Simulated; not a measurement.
# Ab initio melt-quench of GaGeTe5 (119 atoms), part 3 of 5

Aim: cool GaGeTe5 (119 atoms) from the melt with forces from DFT, and see what structure freezes in.

Kohn-Sham DFT, PBE+D3(BJ), PAW (set soft_2, large core), plane waves.

The cell: 17 Ga, 17 Ge and 85 Te. The Brillouin zone is sampled at Γ only, in a cell whose shortest periodic width is 16 Å. No spin–orbit coupling is included.

So far, density (g/cm³): step 5 (structure statistics late in the run) 5.55.

## Step 6: Quench from 1050 to 300 K

The set temperature is lowered linearly, to freeze the liquid.

Contents of input.yaml:

```yaml
crystal:
  lattice:
    - [15.8331, 0.0, 0.0]
    - [0.0, 15.8331, 0.0]
    - [0.0, 0.0, 15.8331]
  atoms:
    - { symbol: Ga, position: [0.71605, 0.27793, 0.9181] }
    - { symbol: Ga, position: [0.84123, 0.33358, 0.11403] }
    - { symbol: Ga, position: [0.05911, 0.57204, 0.52851] }
    - { symbol: Ga, position: [0.48322, 0.18789, 0.0184] }
    - { symbol: Ga, position: [0.24926, 0.1342, 0.42485] }
    - { symbol: Ga, position: [0.25406, 0.73084, 0.16455] }
    - { symbol: Ga, position: [0.49531, 0.73102, 0.42392] }
    - { symbol: Ga, position: [0.05445, 0.40734, 0.22156] }
    - { symbol: Ga, position: [0.85137, 0.57889, 0.03172] }
    - { symbol: Ga, position: [0.7236, 0.52766, 0.63985] }
    - { symbol: Ga, position: [0.01466, 0.24831, 0.4088] }
    - { symbol: Ga, position: [0.83753, 0.80202, 0.61531] }
    - { symbol: Ga, position: [0.95791, 0.54625, 0.6596] }
    - { symbol: Ga, position: [0.62608, 0.86909, 0.59859] }
    - { symbol: Ga, position: [0.83951, 0.18246, 0.159] }
    - { symbol: Ga, position: [0.52887, 0.21128, 0.1868] }
    - { symbol: Ga, position: [0.26547, 0.45348, 0.3179] }
    - { symbol: Ge, position: [0.40424, 0.53143, 0.46772] }
    - { symbol: Ge, position: [0.71356, 0.25024, 0.65366] }
    - { symbol: Ge, position: [0.33892, 0.36465, 0.68536] }
    - { symbol: Ge, position: [0.4904, 0.64084, 0.68377] }
    - { symbol: Ge, position: [0.42407, 0.92853, 0.13778] }
    - { symbol: Ge, position: [0.73758, 0.89136, 0.10672] }
    - { symbol: Ge, position: [0.82332, 0.04614, 0.40026] }
    - { symbol: Ge, position: [0.33777, 0.94622, 0.38079] }
    - { symbol: Ge, position: [0.53493, 0.53278, 0.57411] }
    - { symbol: Ge, position: [0.10324, 0.07518, 0.89692] }
    - { symbol: Ge, position: [0.81578, 0.09003, 0.87483] }
    - { symbol: Ge, position: [0.65812, 0.09586, 0.69051] }
    - { symbol: Ge, position: [0.67313, 0.56742, 0.36166] }
    - { symbol: Ge, position: [0.33331, 0.71819, 0.59114] }
    - { symbol: Ge, position: [0.10636, 0.79319, 0.34723] }
    - { symbol: Ge, position: [0.1847, 0.4687, 0.85857] }
    - { symbol: Ge, position: [0.11681, 0.0712, 0.14745] }
    - { symbol: Te, position: [0.57457, 0.80255, 0.72839] }
    - { symbol: Te, position: [0.02923, 0.09508, 0.50089] }
    - { symbol: Te, position: [0.44702, 0.1024, 0.583] }
    - { symbol: Te, position: [0.68599, 0.95624, 0.81196] }
    - { symbol: Te, position: [0.21424, 0.93049, 0.714] }
    - { symbol: Te, position: [0.86203, 0.07221, 0.02522] }
    - { symbol: Te, position: [0.8524, 0.26275, 0.80061] }
    - { symbol: Te, position: [0.56354, 0.5844, 0.84603] }
    - { symbol: Te, position: [0.95053, 0.71011, 0.50392] }
    - { symbol: Te, position: [0.19927, 0.2472, 0.30534] }
    - { symbol: Te, position: [0.18715, 0.55761, 0.20067] }
    - { symbol: Te, position: [0.56122, 0.38171, 0.66331] }
    - { symbol: Te, position: [0.00795, 0.77412, 0.86627] }
    - { symbol: Te, position: [0.87623, 0.73053, 0.33889] }
    - { symbol: Te, position: [0.38111, 0.36055, 0.09557] }
    - { symbol: Te, position: [0.65101, 0.02965, 0.55372] }
    - { symbol: Te, position: [0.7098, 0.73233, 0.05429] }
    - { symbol: Te, position: [0.22868, 0.95002, 0.89957] }
    - { symbol: Te, position: [0.28582, 0.57436, 0.01228] }
    - { symbol: Te, position: [0.42135, 0.20877, 0.84455] }
    - { symbol: Te, position: [0.04089, 0.65016, 0.27026] }
    - { symbol: Te, position: [0.11234, 0.29408, 0.63776] }
    - { symbol: Te, position: [0.02855, 0.96141, 0.76331] }
    - { symbol: Te, position: [0.39297, 0.08696, 0.18688] }
    - { symbol: Te, position: [0.10884, 0.81558, 0.18648] }
    - { symbol: Te, position: [0.94387, 0.09239, 0.23906] }
    - { symbol: Te, position: [0.28884, 0.53575, 0.67754] }
    - { symbol: Te, position: [0.67, 0.86789, 0.27851] }
    - { symbol: Te, position: [0.9277, 0.75028, 0.04505] }
    - { symbol: Te, position: [0.04638, 0.27058, 0.12055] }
    - { symbol: Te, position: [0.25289, 0.1318, 0.5801] }
    - { symbol: Te, position: [0.56132, 0.70266, 0.26808] }
    - { symbol: Te, position: [0.22675, 0.37925, 0.02078] }
    - { symbol: Te, position: [0.39985, 0.76131, 0.09002] }
    - { symbol: Te, position: [0.94798, 0.30184, 0.98455] }
    - { symbol: Te, position: [0.96881, 0.92277, 0.53681] }
    - { symbol: Te, position: [0.68208, 0.12135, 0.15941] }
    - { symbol: Te, position: [0.36856, 0.31449, 0.30409] }
    - { symbol: Te, position: [0.74343, 0.8307, 0.48182] }
    - { symbol: Te, position: [0.03325, 0.4492, 0.77672] }
    - { symbol: Te, position: [0.23829, 0.51012, 0.4641] }
    - { symbol: Te, position: [0.81873, 0.40734, 0.57024] }
    - { symbol: Te, position: [0.33989, 0.77881, 0.89467] }
    - { symbol: Te, position: [0.66577, 0.04856, 0.32823] }
    [... 35 atom lines left out ...]
    - { symbol: Te, position: [0.42031, 0.37815, 0.82914] }
    - { symbol: Te, position: [0.75044, 0.41974, 0.00888] }
    - { symbol: Te, position: [0.11431, 0.02747, 0.33852] }
    - { symbol: Te, position: [0.07464, 0.72074, 0.70613] }
    - { symbol: Te, position: [0.17867, 0.32956, 0.47943] }
    - { symbol: Te, position: [0.4385, 0.34235, 0.50255] }
kpoints:
  mp_grid: { grid: [1, 1, 1] }
hamiltonian:
  xc: pbe
  pseudopotentials: { kind: paw, core: large }
  dispersion: d3bj
scf:
  occupations: { method: fermi_dirac, width: 0.09 }
output:
  forces: true
md:
  timestep: 3
  n_steps: 1240
  ensemble: nvt_langevin
  temperature: 1050
  initial_velocities: maxwell_boltzmann
  seed: 6105
  temperature_schedule: [{ n_steps: 1240, end_temperature: 300.0 }]
```

On the command line:

```bash
dft run input.yaml --threads 32 --pin off --max-ram 143360MiB --backend cuda --events-out ev --progress --plain --runs-dir out
```

Numbers of over 12 decimals in the logs are rounded to 6 here.

The program printed:

```text
[...]
Crystal: 119 atoms, lattice volume = 3969.153 Å³
Basis set: ecut = 420 eV, 77605 PW (Γ), exchange–correlation on 216×216×216 points (8 copies of the dense FFT grid, shifted against one another)
Bands: 604, of which v1, the nominal top of the filled ones, is band 485 counted from 1 (484 counted from 0)
Symmetry: 1 space group operations
k-points: 1
[...]
SCF iter   1: F=—  HF=-557687.673595 eV  |F-HF|=—  |Δ(HF+E_count)|=         —  Δρ=2.10e-2  dr2=1.78e2  ethr=3.10e-3  ⟨swp⟩=6.0  Hψ=2543  notcnv=0  defer=6
[...]
SCF iter   2: F=—  HF=-557675.864355 eV  |F-HF|=—  |Δ(HF+E_count)|=    1.18e1  Δρ=1.02e-2  dr2=1.68e1  ethr=3.10e-3  ⟨swp⟩=4.0  Hψ=1262  notcnv=0  defer=18
[...]
SCF iter  12: F=-557673.357408 eV  HF=-557673.357408 eV  |F-HF|=1.33e-8  |Δ(HF+E_count)|=   1.39e-8  Δρ=5.42e-7  dr2=2.35e-8  ethr=1.03e-11  ⟨swp⟩=4.0  Hψ=1573  notcnv=0
[...]
SCF 1 converged in 12 iterations: F = -557673.357408 eV  dr2 = 2.35e-8
[...]
md step    78: t =   234.00 fs  T =  1084.2 K (target 1003.1 K)  F+E_penalty+E_count = -557673.22840772 eV  E_kin = 16.677409 eV  (6 SCF iters)
[... from here on, the SCF cycles and remarks between the steps are left out ...]
md step   195: t =   585.00 fs  T =  1090.7 K (target 932.4 K)  F+E_penalty+E_count = -557676.33156409 eV  E_kin = 16.777274 eV  (5 SCF iters)
md step   312: t =   936.00 fs  T =   926.0 K (target 861.6 K)  F+E_penalty+E_count = -557677.78529534 eV  E_kin = 14.243602 eV  (6 SCF iters)
md step   429: t =  1287.00 fs  T =   821.3 K (target 790.8 K)  F+E_penalty+E_count = -557678.40159113 eV  E_kin = 12.633790 eV  (5 SCF iters)
md step   546: t =  1638.00 fs  T =   762.7 K (target 720.1 K)  F+E_penalty+E_count = -557679.19300922 eV  E_kin = 11.732277 eV  (6 SCF iters)
md step   663: t =  1989.00 fs  T =   698.4 K (target 649.3 K)  F+E_penalty+E_count = -557681.86525530 eV  E_kin = 10.742157 eV  (6 SCF iters)
md step   780: t =  2340.00 fs  T =   553.8 K (target 578.5 K)  F+E_penalty+E_count = -557682.03983942 eV  E_kin = 8.518596 eV  (8 SCF iters)
md step   897: t =  2691.00 fs  T =   521.4 K (target 507.8 K)  F+E_penalty+E_count = -557683.48258710 eV  E_kin = 8.020864 eV  (5 SCF iters)
md step  1014: t =  3042.00 fs  T =   488.5 K (target 437.0 K)  F+E_penalty+E_count = -557687.22081904 eV  E_kin = 7.514747 eV  (5 SCF iters)
md step  1131: t =  3393.00 fs  T =   347.1 K (target 366.2 K)  F+E_penalty+E_count = -557688.10100528 eV  E_kin = 5.339829 eV  (5 SCF iters)
md step  1239: t =  3717.00 fs  T =   332.6 K (target 300.9 K)  F+E_penalty+E_count = -557689.97114794 eV  E_kin = 5.116350 eV  (5 SCF iters)
md step  1240: t =  3720.00 fs  T =   317.3 K (target 300.3 K)  F+E_penalty+E_count = -557690.01141556 eV  E_kin = 4.879948 eV  (7 SCF iters)
SCF converged after 7 iterations
Free energy (F): -557690.011416 eV
[...]
Internal energy: -557689.023675 eV  (E = F + TS)
E sigma→0 (E₀):  -557689.517545 eV
Entropy (-TS):   -0.987740 eV (-8.300 meV/atom)
Fermi energy:    5.414481 eV
[...]
--- Forces (eV/Å), atoms counted from 1 ---
[... 119 lines of forces left out ...]
  max |Σ_I F_I| component: 1.94e-5 eV/Å
--- MD trajectory: 1240 steps, t = 0.0 → 3720.0 fs ---
[...]
```

Wall time 15 min (1 × NVIDIA GB200 with 32 threads of Arm Neoverse V2, shared host); peak memory 2 GiB.

That memory is the host's.

The trajectory, sampled:

```csv
time (fs),T (K),potential (meV/atom)
0.0,1041,0.0
273.0,1019,-2.9
507.0,1016,-27.0
744.0,984,-20.3
1014.0,860,-35.1
1248.0,910,-40.8
1488.0,779,-45.6
1755.0,700,-57.2
1989.0,698,-71.5
2232.0,554,-78.0
2496.0,536,-72.1
2730.0,491,-86.2
2976.0,475,-103.6
3237.0,424,-119.7
3471.0,382,-131.9
3720.0,317,-139.9
```

Mean square displacement at the end: Ga 2.6 Å², Ge 2.2 Å², Te 1.9 Å².

Potential energy along the quench, in blocks of steps:

```csv
from (ps),to (ps),mean T (K),"potential energy (meV/atom, from the first step)"
0.00,0.27,1054,-3.0
0.31,0.58,1005,-15.9
0.62,0.86,937,-19.9
0.90,1.13,882,-35.5
1.17,1.40,809,-41.8
1.44,1.64,738,-45.1
1.68,1.91,670,-57.1
1.95,2.18,659,-73.6
2.22,2.42,611,-77.5
2.46,2.69,551,-76.0
2.73,2.96,508,-96.1
2.98,3.20,447,-113.0
3.24,3.47,373,-124.0
3.51,3.72,328,-136.6
```

The set temperature runs from 1050 K to 300 K at 202 K/ps. The potential energy falls by 134 meV/atom from the first block (1054 K) to the last (328 K); harmonic vibrations alone would give 94 meV/atom, and the rest comes from structural change and anharmonicity.

## Step 7: Held at 300 K

A hold at room temperature samples the structure of the quenched cell.

Contents of input.yaml:

```yaml
crystal:
  lattice:
    - [15.8331, 0.0, 0.0]
    - [0.0, 15.8331, 0.0]
    - [0.0, 0.0, 15.8331]
  atoms:
    - { symbol: Ga, position: [0.76395, 0.33211, 0.89519] }
    - { symbol: Ga, position: [0.78724, 0.28731, 0.12068] }
    - { symbol: Ga, position: [0.07192, 0.61039, 0.4522] }
    - { symbol: Ga, position: [0.40907, 0.16275, 0.94399] }
    - { symbol: Ga, position: [0.26161, 0.11662, 0.40198] }
    - { symbol: Ga, position: [0.27421, 0.76545, 0.15864] }
    - { symbol: Ga, position: [0.4611, 0.6978, 0.35686] }
    - { symbol: Ga, position: [0.07338, 0.42637, 0.26384] }
    - { symbol: Ga, position: [0.90011, 0.52888, 0.94899] }
    - { symbol: Ga, position: [0.65267, 0.41322, 0.55662] }
    - { symbol: Ga, position: [0.9527, 0.33744, 0.49492] }
    - { symbol: Ga, position: [0.77045, 0.73327, 0.74216] }
    - { symbol: Ga, position: [0.97374, 0.59373, 0.67497] }
    - { symbol: Ga, position: [0.60634, 0.7852, 0.54117] }
    - { symbol: Ga, position: [0.77022, 0.14255, 0.05649] }
    - { symbol: Ga, position: [0.55552, 0.19236, 0.01188] }
    - { symbol: Ga, position: [0.28869, 0.42313, 0.2986] }
    - { symbol: Ge, position: [0.4719, 0.55436, 0.42165] }
    - { symbol: Ge, position: [0.75485, 0.1904, 0.61219] }
    - { symbol: Ge, position: [0.31512, 0.37203, 0.71914] }
    - { symbol: Ge, position: [0.51483, 0.55444, 0.72242] }
    - { symbol: Ge, position: [0.40584, 0.94894, 0.09822] }
    - { symbol: Ge, position: [0.75812, 0.93386, 0.1616] }
    - { symbol: Ge, position: [0.83556, 0.99652, 0.37722] }
    - { symbol: Ge, position: [0.34618, 0.92096, 0.28563] }
    - { symbol: Ge, position: [0.58715, 0.55096, 0.54374] }
    - { symbol: Ge, position: [0.14192, 0.99634, 0.94834] }
    - { symbol: Ge, position: [0.89058, 0.11866, 0.83555] }
    - { symbol: Ge, position: [0.55709, 0.18912, 0.71968] }
    - { symbol: Ge, position: [0.65362, 0.43846, 0.2486] }
    - { symbol: Ge, position: [0.33685, 0.70127, 0.54761] }
    - { symbol: Ge, position: [0.06759, 0.88675, 0.35365] }
    - { symbol: Ge, position: [0.13154, 0.47151, 0.80999] }
    - { symbol: Ge, position: [0.23579, 0.14342, 0.16136] }
    - { symbol: Te, position: [0.59855, 0.70805, 0.70513] }
    - { symbol: Te, position: [0.037, 0.14576, 0.45312] }
    - { symbol: Te, position: [0.60065, 0.05936, 0.52112] }
    - { symbol: Te, position: [0.5973, 0.97475, 0.73648] }
    - { symbol: Te, position: [0.20948, 0.92997, 0.64259] }
    - { symbol: Te, position: [0.85675, 0.01085, 0.00364] }
    - { symbol: Te, position: [0.91714, 0.28321, 0.83263] }
    - { symbol: Te, position: [0.4945, 0.57692, 0.89162] }
    - { symbol: Te, position: [0.90867, 0.63752, 0.51724] }
    - { symbol: Te, position: [0.20217, 0.27538, 0.34903] }
    - { symbol: Te, position: [0.20359, 0.49147, 0.17196] }
    - { symbol: Te, position: [0.51497, 0.31665, 0.60657] }
    - { symbol: Te, position: [0.03096, 0.86352, 0.88045] }
    - { symbol: Te, position: [0.88486, 0.69011, 0.29152] }
    - { symbol: Te, position: [0.38611, 0.3807, 0.04509] }
    - { symbol: Te, position: [0.69987, 0.91931, 0.5901] }
    - { symbol: Te, position: [0.71509, 0.78442, 0.08463] }
    - { symbol: Te, position: [0.27359, 0.83605, 0.86393] }
    - { symbol: Te, position: [0.25727, 0.6546, 0.88679] }
    - { symbol: Te, position: [0.43287, 0.26606, 0.81923] }
    - { symbol: Te, position: [0.06721, 0.68052, 0.29976] }
    - { symbol: Te, position: [0.05298, 0.24791, 0.59675] }
    - { symbol: Te, position: [0.03796, 0.9412, 0.72564] }
    - { symbol: Te, position: [0.40388, 0.1416, 0.16335] }
    - { symbol: Te, position: [0.135, 0.79862, 0.07003] }
    - { symbol: Te, position: [0.90237, 0.0966, 0.24768] }
    - { symbol: Te, position: [0.22792, 0.52527, 0.64874] }
    - { symbol: Te, position: [0.61175, 0.88897, 0.26933] }
    - { symbol: Te, position: [0.93354, 0.64975, 0.07173] }
    - { symbol: Te, position: [0.04586, 0.27331, 0.21762] }
    - { symbol: Te, position: [0.2688, 0.13849, 0.56801] }
    - { symbol: Te, position: [0.54749, 0.70703, 0.20446] }
    - { symbol: Te, position: [0.22476, 0.32744, 0.07672] }
    - { symbol: Te, position: [0.41305, 0.7758, 0.07539] }
    - { symbol: Te, position: [0.98414, 0.27729, 0.01587] }
    - { symbol: Te, position: [0.00304, 0.97688, 0.49596] }
    - { symbol: Te, position: [0.62371, 0.0722, 0.127] }
    - { symbol: Te, position: [0.41682, 0.33201, 0.23785] }
    - { symbol: Te, position: [0.85702, 0.79866, 0.61811] }
    - { symbol: Te, position: [0.04608, 0.44507, 0.65645] }
    - { symbol: Te, position: [0.29929, 0.50975, 0.4449] }
    - { symbol: Te, position: [0.79735, 0.37285, 0.64645] }
    - { symbol: Te, position: [0.43445, 0.81324, 0.79707] }
    - { symbol: Te, position: [0.67571, 0.0482, 0.33484] }
    [... 35 atom lines left out ...]
    - { symbol: Te, position: [0.34698, 0.46621, 0.88504] }
    - { symbol: Te, position: [0.77323, 0.43594, 0.02204] }
    - { symbol: Te, position: [0.06898, 0.04135, 0.25409] }
    - { symbol: Te, position: [0.09899, 0.71441, 0.69646] }
    - { symbol: Te, position: [0.29887, 0.3101, 0.50089] }
    - { symbol: Te, position: [0.48377, 0.28523, 0.44159] }
kpoints:
  mp_grid: { grid: [1, 1, 1] }
hamiltonian:
  xc: pbe
  pseudopotentials: { kind: paw, core: large }
  dispersion: d3bj
scf:
  occupations: { method: fermi_dirac, width: 0.05 }
output:
  forces: true
md:
  timestep: 3
  n_steps: 650
  ensemble: nvt_nose_hoover
  temperature: 300
  initial_velocities: maxwell_boltzmann
  seed: 8730
```

The program printed:

```text
[...]
Crystal: 119 atoms, lattice volume = 3969.153 Å³
Basis set: ecut = 420 eV, 77605 PW (Γ), exchange–correlation on 216×216×216 points (8 copies of the dense FFT grid, shifted against one another)
Bands: 604, of which v1, the nominal top of the filled ones, is band 485 counted from 1 (484 counted from 0)
Symmetry: 1 space group operations
k-points: 1
[...]
SCF iter   1: F=—  HF=-557703.143678 eV  |F-HF|=—  |Δ(HF+E_count)|=         —  Δρ=2.16e-2  dr2=1.24e2  ethr=3.10e-3  ⟨swp⟩=7.0  Hψ=2602  notcnv=0
[...]
SCF iter   2: F=—  HF=-557697.715552 eV  |F-HF|=—  |Δ(HF+E_count)|=    5.43e0  Δρ=1.46e-2  dr2=6.18e1  ethr=3.10e-3  ⟨swp⟩=4.0  Hψ=1233  notcnv=0  defer=64
[...]
SCF iter  14: F=-557689.683520 eV  HF=-557689.683520 eV  |F-HF|=1.77e-8  |Δ(HF+E_count)|=   5.82e-9  Δρ=4.52e-7  dr2=2.34e-8  ethr=1.03e-11  ⟨swp⟩=4.0  Hψ=1501  notcnv=0
[...]
SCF 1 converged in 14 iterations: F = -557689.683520 eV  dr2 = 2.34e-8
[...]
md step    42: t =   126.00 fs  T =   326.9 K  F+E_penalty+E_count = -557690.32586034 eV  E_kin = 4.986481 eV  conserved = -557685.10796594 eV  (3 SCF iters)
[... from here on, the SCF cycles and remarks between the steps are left out ...]
md step   105: t =   315.00 fs  T =   277.1 K  F+E_penalty+E_count = -557690.86688329 eV  E_kin = 4.226323 eV  conserved = -557685.10794546 eV  (3 SCF iters)
md step   168: t =   504.00 fs  T =   322.1 K  F+E_penalty+E_count = -557691.20808929 eV  E_kin = 4.913292 eV  conserved = -557685.10790562 eV  (3 SCF iters)
md step   231: t =   693.00 fs  T =   273.4 K  F+E_penalty+E_count = -557691.62202410 eV  E_kin = 4.170008 eV  conserved = -557685.10806828 eV  (3 SCF iters)
md step   294: t =   882.00 fs  T =   314.8 K  F+E_penalty+E_count = -557691.99301040 eV  E_kin = 4.801250 eV  conserved = -557685.10846075 eV  (3 SCF iters)
md step   357: t =  1071.00 fs  T =   309.9 K  F+E_penalty+E_count = -557691.87104200 eV  E_kin = 4.727086 eV  conserved = -557685.10867194 eV  (3 SCF iters)
md step   420: t =  1260.00 fs  T =   300.6 K  F+E_penalty+E_count = -557692.13204646 eV  E_kin = 4.584600 eV  conserved = -557685.10862704 eV  (8 SCF iters)
md step   483: t =  1449.00 fs  T =   252.5 K  F+E_penalty+E_count = -557692.46295386 eV  E_kin = 3.851137 eV  conserved = -557685.10870099 eV  (3 SCF iters)
md step   546: t =  1638.00 fs  T =   284.7 K  F+E_penalty+E_count = -557692.87226420 eV  E_kin = 4.343099 eV  conserved = -557685.10892262 eV  (3 SCF iters)
md step   609: t =  1827.00 fs  T =   291.6 K  F+E_penalty+E_count = -557694.26082707 eV  E_kin = 4.447449 eV  conserved = -557685.11010009 eV  (3 SCF iters)
md step   649: t =  1947.00 fs  T =   280.5 K  F+E_penalty+E_count = -557694.59818473 eV  E_kin = 4.278093 eV  conserved = -557685.10976622 eV  (3 SCF iters)
md step   650: t =  1950.00 fs  T =   281.2 K  F+E_penalty+E_count = -557694.60637055 eV  E_kin = 4.289029 eV  conserved = -557685.10981498 eV  (7 SCF iters)
SCF converged after 7 iterations
Free energy (F): -557694.606371 eV
[...]
Internal energy: -557694.394379 eV  (E = F + TS)
E sigma→0 (E₀):  -557694.500375 eV
Entropy (-TS):   -0.211992 eV (-1.781 meV/atom)
Fermi energy:    5.400222 eV
[...]
--- Forces (eV/Å), atoms counted from 1 ---
[... 119 lines of forces left out ...]
  max |Σ_I F_I| component: 3.13e-5 eV/Å
--- MD trajectory: 650 steps, t = 0.0 → 1950.0 fs ---
[...]
conserved energy: peak-to-peak 3.708e-3 eV (3.116e-5 eV/atom) over 1950.0 fs
```

Elapsed: 6.8 min, on 1 × NVIDIA GB200 with 32 threads; peak memory 2 GiB; 28 min of CPU time.

That memory is the host's.

The trajectory, sampled:

```csv
time (fs),T (K),potential (meV/atom),conserved (meV/atom)
0.0,300,0.0,0.00
126.0,327,-5.4,0.00
273.0,284,-10.8,-0.01
390.0,302,-11.4,0.00
525.0,327,-14.1,-0.01
651.0,300,-18.3,-0.01
780.0,278,-16.9,-0.01
903.0,308,-18.4,0.00
1050.0,306,-17.9,-0.01
1170.0,296,-17.5,-0.01
1302.0,291,-23.2,-0.01
1428.0,266,-25.4,-0.01
1560.0,334,-30.4,-0.01
1680.0,295,-29.5,-0.01
1827.0,292,-38.5,-0.02
1950.0,281,-41.4,-0.02
```

Mean square displacement from the first frame to the last: Ga 0.78 Å², Ge 0.85 Å², Te 0.82 Å².

Mean square displacement against time lag:

```csv
time lag (fs),Ga (Å²),Ge (Å²),Te (Å²)
3,8.8e-5,9.0e-5,5.3e-5
42,0.0155,0.0164,0.0100
84,0.0470,0.0536,0.0360
123,0.0725,0.0893,0.0671
204,0.125,0.152,0.132
246,0.158,0.186,0.163
285,0.184,0.219,0.190
327,0.202,0.253,0.218
366,0.216,0.278,0.241
408,0.231,0.300,0.264
447,0.244,0.317,0.284
528,0.264,0.341,0.322
570,0.277,0.348,0.342
609,0.292,0.355,0.360
651,0.306,0.363,0.380
690,0.317,0.371,0.398
732,0.328,0.381,0.417
771,0.339,0.391,0.433
852,0.358,0.409,0.461
894,0.369,0.419,0.472
933,0.382,0.431,0.481
975,0.396,0.443,0.491
```

The vibrational density of states has structure finer than the step of the table below, so its rows give means over 50 cm⁻¹, whole bins alone (the curve runs from 0 to 1494 cm⁻¹). Peaks (cm⁻¹: height): Ga 53.4: 0.786, 181.4: 1.18; Ge 42.7: 0.908, 138.7: 0.849; Te 53.4: 6.57.

From 521 steps of 3.0 fs, resolution about 21 cm-1. The vibrational density of states by wavenumber; means over each step; values in 1e-3 per cm⁻¹:

```csv
wavenumber (cm⁻¹),Ga,Ge,Te
50,0.683,0.776,6.09
100,0.360,0.631,3.82
150,0.686,0.771,1.85
200,0.709,0.295,0.443
250,0.0986,0.0688,0.0443
300,0.0110,0.00839,0.0109
350,0.00567,0.00228,0.00405
400,0.00225,9.1e-4,0.00137
450,5.2e-4,3.9e-4,2.3e-4
500,1.0e-4,9.1e-5,6.5e-5
```

Over the second half of 1950 fs the temperature averages 296 K with swings of 17 K r.m.s. The conserved energy stays within 0.031 meV/atom, peak to peak. From first frame to last Ge has the largest mean square displacement, 0.85 Å² at the end; the farthest move is 2.77 Å. Distinct peaks of the vibrational density of states (Ga) stand at 53 and 181 cm⁻¹; the one at 181 cm⁻¹ is strongest. The run spans 1.95 ps, short against slow rearrangements.

(Continued in part 4 of 5.)

[Logs are printed without paths, hosts, clocks, repeated set-up lines and the standing remarks that a program may print on its own settings, such as how far it seeks lower states.]

[Hosts, paths, dates, database ids (printed as entryN), source tags and the programs' standing remarks are cut or masked in the printed files.]
